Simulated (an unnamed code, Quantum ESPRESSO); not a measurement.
# 1 layers of hexagonal BN between Cu(111) leads, 2.3 Å off each face: ballistic transmission, part 2 of 4

How well does the junction conduct in the ballistic limit? It is: 1 layers of hexagonal BN between Cu(111) leads, 2.3 Å off each face.

Quantum ESPRESSO 7.5; plane-wave DFT, PBE, GBRV ultrasoft pseudopotentials; cross-check by the unnamed code with PAW datasets.

So far. Step 2 (SCF with pw.x): The run needed 21 iterations to bring the estimated error under 1e-07 Ry; the largest force on any atom, held or free, is 1.00 eV/Å.

**3. Transmission with pwcond.x**

Level of this step: transmission by pwcond, lead and junction from one cell; plane-wave DFT, PBE, GBRV ultrasoft pseudopotentials (Quantum ESPRESSO).

prefixt takes both regions from one run: the lead from 0 to bdl, the scattering region from bdl to bds (units of alat). ikind = 1 puts the same lead on both sides. The program's T_tot counts both spins in a run without spin; the tables below give T per spin.

The input, cond.in:

```
&inputcond
  outdir = './out'
  prefixt = 'scf'
  tran_file = 'cond.dat'
  bdl = 2.4494897430
  bds = 11.5851519353
  ikind = 1
  ewind = 4.0
  epsproj = 1e-05
  nz1 = 7
  energy0 = 0.4
  denergy = -0.4
/
10
  0.00000000 0.00000000 0.01562500
  0.00000000 0.12500000 0.09375000
  0.00000000 0.25000000 0.09375000
  0.00000000 0.37500000 0.09375000
  0.00000000 0.50000000 0.04687500
  0.12500000 0.25000000 0.09375000
  0.12500000 0.37500000 0.18750000
  0.12500000 0.50000000 0.18750000
  0.25000000 0.50000000 0.09375000
  0.25000000 0.62500000 0.09375000
3
```

Command:

```
$ OMP_NUM_THREADS=1 mpirun -n 4 pwcond.x -in cond.in > cond.out
```

Log:

```text
[banner, memory and clock lines left out]
Program PWCOND v.7.5 starts

          URL

     ./out/scf.save/

     IMPORTANT: XC functional enforced from input :
     Exchange-correlation= PBE
                           (   1   4   3   4   0   0   0)
     Any further DFT definition will be discarded
     Please, verify this is what you really want

     Check: negative core charge=   -0.000001
     Reading collected, re-writing distributed wavefunctions

===== INPUT FILE containing all the regions =====

     GEOMETRY:

     lattice parameter (alat)  =       4.8639  a.u.
     the volume                =    1154.4845 (a.u.)^3
     the cross section         =      20.4881 (a.u.)^2
     l of the unit cell        =      11.5852 (alat)
     number of atoms/cell      =           15
     number of atomic types    =            3

     crystal axes: (cart. coord. in units of alat)
               a(1) = (  1.0000  0.0000  0.0000 )
               a(2) = (  0.5000  0.8660  0.0000 )
               a(3) = (  0.0000  0.0000 11.5852 )

   Cartesian axes

     site n.     atom                  positions (alat units)
          1        Cu     tau(  1)=(  0.0000  0.0000 11.5852  )
          2        Cu     tau(  2)=(  0.5000  0.2887  0.8165  )
          3        Cu     tau(  3)=(  1.0000  0.5774  1.6330  )
          4        Cu     tau(  4)=(  0.0000  0.0000  2.4495  )
          5        Cu     tau(  5)=(  0.5000  0.2887  3.2660  )
          6        Cu     tau(  6)=(  1.0000  0.5774  4.0825  )
          7        B      tau(  7)=(  1.0000  0.5774  4.9761  )
          8        N      tau(  8)=(  0.0000  0.0000  4.9761  )
          9        Cu     tau(  9)=(  1.0000  0.5774  5.8697  )
         10        Cu     tau( 10)=(  0.0000  0.0000  6.6862  )
         11        Cu     tau( 11)=(  0.5000  0.2887  7.5027  )
         12        Cu     tau( 12)=(  1.0000  0.5774  8.3192  )
         13        Cu     tau( 13)=(  0.0000  0.0000  9.1357  )
         14        Cu     tau( 14)=(  0.5000  0.2887  9.9522  )
         15        Cu     tau( 15)=(  1.0000  0.5774 10.7687  )

     nr1s                      =           20
     nr2s                      =           20
     nr3s                      =          240
     nr1sx                     =           20
     nr2sx                     =           20
     nr3sx                     =          240
     nr1                       =           24
     nr2                       =           24
     nr3                       =          256
     nr1x                      =           24
     nr2x                      =           24
     nr3x                      =          256

 _______________________________
  Radii of nonlocal spheres:

     type       ibeta     ang. mom.          radius (alat units)
       Cu         1         0                    0.3212
       Cu         2         0                    0.3212
       Cu         3         1                    0.3212
       Cu         4         1                    0.3212
       Cu         5         2                    0.3212
       Cu         6         2                    0.3212
       B          1         0                    0.2572
       B          2         0                    0.2572
       B          3         1                    0.2572
       B          4         1                    0.2572
       N          1         0                    0.2485
       N          2         0                    0.2485
       N          3         1                    0.2485
       N          4         1                    0.2485
----- General information -----

--- T calc. with identical leads (ikind=1) ---

     nrx                       =           20
     nry                       =           20
     nz1                       =            7

     energy0               =         4.0E-01
     denergy               =        -4.0E-01
     nenergy               =          3
     ecut2d                =         4.0E+01
     ewind                 =         4.0E+00
     epsproj               =         1.0E-05

     number of k_|| points=   10
                       cryst. coord.
        k(    1) = (   0.0000000   0.0000000), wk =   0.0156250
        k(    2) = (   0.0000000   0.1250000), wk =   0.0937500
        k(    3) = (   0.0000000   0.2500000), wk =   0.0937500
        k(    4) = (   0.0000000   0.3750000), wk =   0.0937500
        k(    5) = (   0.0000000   0.5000000), wk =   0.0468750
        k(    6) = (   0.1250000   0.2500000), wk =   0.0937500
        k(    7) = (   0.1250000   0.3750000), wk =   0.1875000
        k(    8) = (   0.1250000   0.5000000), wk =   0.1875000
        k(    9) = (   0.2500000   0.5000000), wk =   0.0937500
        k(   10) = (   0.2500000   0.6250000), wk =   0.0937500
----- Information about left/right lead -----

     nocros                   =           18
     noins                    =           36
     norb                     =           72
     norbf                    =          214
     nrz                      =           51

      iorb      type   ibeta   ang. mom.   m       position (alat)
        1        1       1        0        1   taunew(   1)=(  0.0000  0.0000  0.0000)
        2        1       2        0        1   taunew(   2)=(  0.0000  0.0000  0.0000)
        3        1       3        1        1   taunew(   3)=(  0.0000  0.0000  0.0000)
        4        1       3        1        2   taunew(   4)=(  0.0000  0.0000  0.0000)
        5        1       3        1        3   taunew(   5)=(  0.0000  0.0000  0.0000)
        6        1       4        1        1   taunew(   6)=(  0.0000  0.0000  0.0000)
        7        1       4        1        2   taunew(   7)=(  0.0000  0.0000  0.0000)
        8        1       4        1        3   taunew(   8)=(  0.0000  0.0000  0.0000)
        9        1       5        2        1   taunew(   9)=(  0.0000  0.0000  0.0000)
       10        1       5        2        2   taunew(  10)=(  0.0000  0.0000  0.0000)
       11        1       5        2        3   taunew(  11)=(  0.0000  0.0000  0.0000)
       12        1       5        2        4   taunew(  12)=(  0.0000  0.0000  0.0000)
       13        1       5        2        5   taunew(  13)=(  0.0000  0.0000  0.0000)
       14        1       6        2        1   taunew(  14)=(  0.0000  0.0000  0.0000)
       15        1       6        2        2   taunew(  15)=(  0.0000  0.0000  0.0000)
       16        1       6        2        3   taunew(  16)=(  0.0000  0.0000  0.0000)
       17        1       6        2        4   taunew(  17)=(  0.0000  0.0000  0.0000)
       18        1       6        2        5   taunew(  18)=(  0.0000  0.0000  0.0000)
       19        1       1        0        1   taunew(  19)=(  0.5000  0.2887  0.8165)
[...]
150        1       4        1        3   taunew( 150)=(  0.0000  0.0000  6.6862)
      151        1       5        2        1   taunew( 151)=(  0.0000  0.0000  6.6862)
      152        1       5        2        2   taunew( 152)=(  0.0000  0.0000  6.6862)
      153        1       5        2        3   taunew( 153)=(  0.0000  0.0000  6.6862)
      154        1       5        2        4   taunew( 154)=(  0.0000  0.0000  6.6862)
      155        1       5        2        5   taunew( 155)=(  0.0000  0.0000  6.6862)
      156        1       6        2        1   taunew( 156)=(  0.0000  0.0000  6.6862)
      157        1       6        2        2   taunew( 157)=(  0.0000  0.0000  6.6862)
      158        1       6        2        3   taunew( 158)=(  0.0000  0.0000  6.6862)
      159        1       6        2        4   taunew( 159)=(  0.0000  0.0000  6.6862)
      160        1       6        2        5   taunew( 160)=(  0.0000  0.0000  6.6862)
      161        1       1        0        1   taunew( 161)=(  0.5000  0.2887  7.5027)
      162        1       2        0        1   taunew( 162)=(  0.5000  0.2887  7.5027)
      163        1       3        1        1   taunew( 163)=(  0.5000  0.2887  7.5027)
      164        1       3        1        2   taunew( 164)=(  0.5000  0.2887  7.5027)
      165        1       3        1        3   taunew( 165)=(  0.5000  0.2887  7.5027)
      166        1       4        1        1   taunew( 166)=(  0.5000  0.2887  7.5027)
      167        1       4        1        2   taunew( 167)=(  0.5000  0.2887  7.5027)
      168        1       4        1        3   taunew( 168)=(  0.5000  0.2887  7.5027)
      169        1       5        2        1   taunew( 169)=(  0.5000  0.2887  7.5027)
      170        1       5        2        2   taunew( 170)=(  0.5000  0.2887  7.5027)
      171        1       5        2        3   taunew( 171)=(  0.5000  0.2887  7.5027)
      172        1       5        2        4   taunew( 172)=(  0.5000  0.2887  7.5027)
      173        1       5        2        5   taunew( 173)=(  0.5000  0.2887  7.5027)
      174        1       6        2        1   taunew( 174)=(  0.5000  0.2887  7.5027)
      175        1       6        2        2   taunew( 175)=(  0.5000  0.2887  7.5027)
      176        1       6        2        3   taunew( 176)=(  0.5000  0.2887  7.5027)
      177        1       6        2        4   taunew( 177)=(  0.5000  0.2887  7.5027)
      178        1       6        2        5   taunew( 178)=(  0.5000  0.2887  7.5027)
      179        1       1        0        1   taunew( 179)=(  1.0000  0.5774  8.3192)
      180        1       2        0        1   taunew( 180)=(  1.0000  0.5774  8.3192)
      181        1       3        1        1   taunew( 181)=(  1.0000  0.5774  8.3192)
      182        1       3        1        2   taunew( 182)=(  1.0000  0.5774  8.3192)
      183        1       3        1        3   taunew( 183)=(  1.0000  0.5774  8.3192)
      184        1       4        1        1   taunew( 184)=(  1.0000  0.5774  8.3192)
      185        1       4        1        2   taunew( 185)=(  1.0000  0.5774  8.3192)
      186        1       4        1        3   taunew( 186)=(  1.0000  0.5774  8.3192)
      187        1       5        2        1   taunew( 187)=(  1.0000  0.5774  8.3192)
      188        1       5        2        2   taunew( 188)=(  1.0000  0.5774  8.3192)
      189        1       5        2        3   taunew( 189)=(  1.0000  0.5774  8.3192)
      190        1       5        2        4   taunew( 190)=(  1.0000  0.5774  8.3192)
      191        1       5        2        5   taunew( 191)=(  1.0000  0.5774  8.3192)
      192        1       6        2        1   taunew( 192)=(  1.0000  0.5774  8.3192)
      193        1       6        2        2   taunew( 193)=(  1.0000  0.5774  8.3192)
      194        1       6        2        3   taunew( 194)=(  1.0000  0.5774  8.3192)
      195        1       6        2        4   taunew( 195)=(  1.0000  0.5774  8.3192)
      196        1       6        2        5   taunew( 196)=(  1.0000  0.5774  8.3192)
      197        1       1        0        1   taunew( 197)=(  0.0000  0.0000  9.1357)
      198        1       2        0        1   taunew( 198)=(  0.0000  0.0000  9.1357)
      199        1       3        1        1   taunew( 199)=(  0.0000  0.0000  9.1357)
      200        1       3        1        2   taunew( 200)=(  0.0000  0.0000  9.1357)
      201        1       3        1        3   taunew( 201)=(  0.0000  0.0000  9.1357)
      202        1       4        1        1   taunew( 202)=(  0.0000  0.0000  9.1357)
      203        1       4        1        2   taunew( 203)=(  0.0000  0.0000  9.1357)
      204        1       4        1        3   taunew( 204)=(  0.0000  0.0000  9.1357)
      205        1       5        2        1   taunew( 205)=(  0.0000  0.0000  9.1357)
      206        1       5        2        2   taunew( 206)=(  0.0000  0.0000  9.1357)
      207        1       5        2        3   taunew( 207)=(  0.0000  0.0000  9.1357)
      208        1       5        2        4   taunew( 208)=(  0.0000  0.0000  9.1357)
      209        1       5        2        5   taunew( 209)=(  0.0000  0.0000  9.1357)
      210        1       6        2        1   taunew( 210)=(  0.0000  0.0000  9.1357)
      211        1       6        2        2   taunew( 211)=(  0.0000  0.0000  9.1357)
      212        1       6        2        3   taunew( 212)=(  0.0000  0.0000  9.1357)
      213        1       6        2        4   taunew( 213)=(  0.0000  0.0000  9.1357)
      214        1       6        2        5   taunew( 214)=(  0.0000  0.0000  9.1357)
 ngper, shell number =           61           9
 ngper, n2d =           61          56
---  E-Ef =    0.4000000  k =    0.0000000   0.0000000
---  ie =          1  ik =          1
 Nchannels of the left tip =            0
 Right moving states:
   k1(2pi/a)   k2(2pi/a)   E-Ef (eV)
 Left moving states:
   k1(2pi/a)   k2(2pi/a)   E-Ef (eV)

 to transmit
          E-Ef(ev), T =    0.4000000   0.0000000
---  E-Ef =    0.0000000  k =    0.0000000   0.0000000
---  ie =          2  ik =          1
 Nchannels of the left tip =            0
 Right moving states:
   k1(2pi/a)   k2(2pi/a)   E-Ef (eV)
 Left moving states:
   k1(2pi/a)   k2(2pi/a)   E-Ef (eV)

 to transmit
          E-Ef(ev), T =    0.0000000   0.0000000
---  E-Ef =   -0.4000000  k =    0.0000000   0.0000000
---  ie =          3  ik =          1
 Nchannels of the left tip =            0
 Right moving states:
   k1(2pi/a)   k2(2pi/a)   E-Ef (eV)
 Left moving states:
   k1(2pi/a)   k2(2pi/a)   E-Ef (eV)

 to transmit
          E-Ef(ev), T =   -0.4000000   0.0000000
 ngper, shell number =           61          34
 ngper, n2d =           61          61
[... further energies and points left out ...]
---  E-Ef =    0.4000000  k =    0.2500000   0.6250000
---  ie =          1  ik =         10
 Nchannels of the left tip =            0
 Right moving states:
   k1(2pi/a)   k2(2pi/a)   E-Ef (eV)
 Left moving states:
   k1(2pi/a)   k2(2pi/a)   E-Ef (eV)

 to transmit
          E-Ef(ev), T =    0.4000000   0.0000000
---  E-Ef =    0.0000000  k =    0.2500000   0.6250000
---  ie =          2  ik =         10
 Nchannels of the left tip =            0
 Right moving states:
   k1(2pi/a)   k2(2pi/a)   E-Ef (eV)
 Left moving states:
   k1(2pi/a)   k2(2pi/a)   E-Ef (eV)

 to transmit
          E-Ef(ev), T =    0.0000000   0.0000000
---  E-Ef =   -0.4000000  k =    0.2500000   0.6250000
---  ie =          3  ik =         10
 Nchannels of the left tip =            0
 Right moving states:
   k1(2pi/a)   k2(2pi/a)   E-Ef (eV)
 Left moving states:
   k1(2pi/a)   k2(2pi/a)   E-Ef (eV)

 to transmit
          E-Ef(ev), T =   -0.4000000   0.0000000
   T_tot     0.40000      0.47775E+00
   T_tot     0.00000      0.44204E+00
   T_tot    -0.40000      0.47550E+00

Note: The following floating-point exceptions are signalling: IEEE_UNDERFLOW_FLAG
Note: The following floating-point exceptions are signalling: IEEE_UNDERFLOW_FLAG
Note: The following floating-point exceptions are signalling: IEEE_UNDERFLOW_FLAG
Note: The following floating-point exceptions are signalling: IEEE_UNDERFLOW_FLAG
```

Hardware: 4 MPI ranks of Arm Neoverse V2, shared host.

This step gave:

| Item | Value |
| --- | --- |
| lead channels at the Fermi level, one spin | 0.8906 |
| transmission at the Fermi level, one spin | 0.2210 |
| conductance | 0.2210 G₀ |

Per spin; mean over the k mesh across the current. Open channels, zone mean against energy, zero at the Fermi level:

```tsv
energy (eV)	open channels, zone mean
-0.400	0.797
0.000	0.891
0.400	0.891
```

Per spin; mean over the k mesh across the current. Transmission, zone mean against energy, zero at the Fermi level:

```tsv
energy (eV)	transmission, zone mean
-0.400	0.238
0.000	0.221
0.400	0.239
```

At 0.000 eV; k in fractions of b1, b2. Transmission by k point:

```tsv
k1	k2	weight	t	channels
0	0	0.01562	0	0
0	0.125	0.09375	0.3684	1
0	0.25	0.09375	0.4182	1
0	0.375	0.09375	0.198	1
0	0.5	0.04688	0.3971	1
0.125	0.25	0.09375	0.4325	1
0.125	0.375	0.1875	0.3037	1
0.125	0.5	0.1875	1.35e-4	1
0.25	0.5	0.09375	0.1342	1
0.25	0.625	0.09375	0	0
```

At no point does T exceed the number of channels.

(Part 2 of 4 ends here.)

[Logs are printed without paths, hosts, clocks, repeated set-up lines and the standing remarks that a program may print on its own settings, such as how far it seeks lower states.]

[Hosts, paths, dates, database ids (printed as entryN), source tags and the programs' standing remarks are cut or masked in the printed files.]

[Maps of the electrostatic potential energy from the unnamed code leave out the sawtooth potential of an applied field or a dipole correction, so their vacuum need not be flat; planar profiles and work functions include it.]
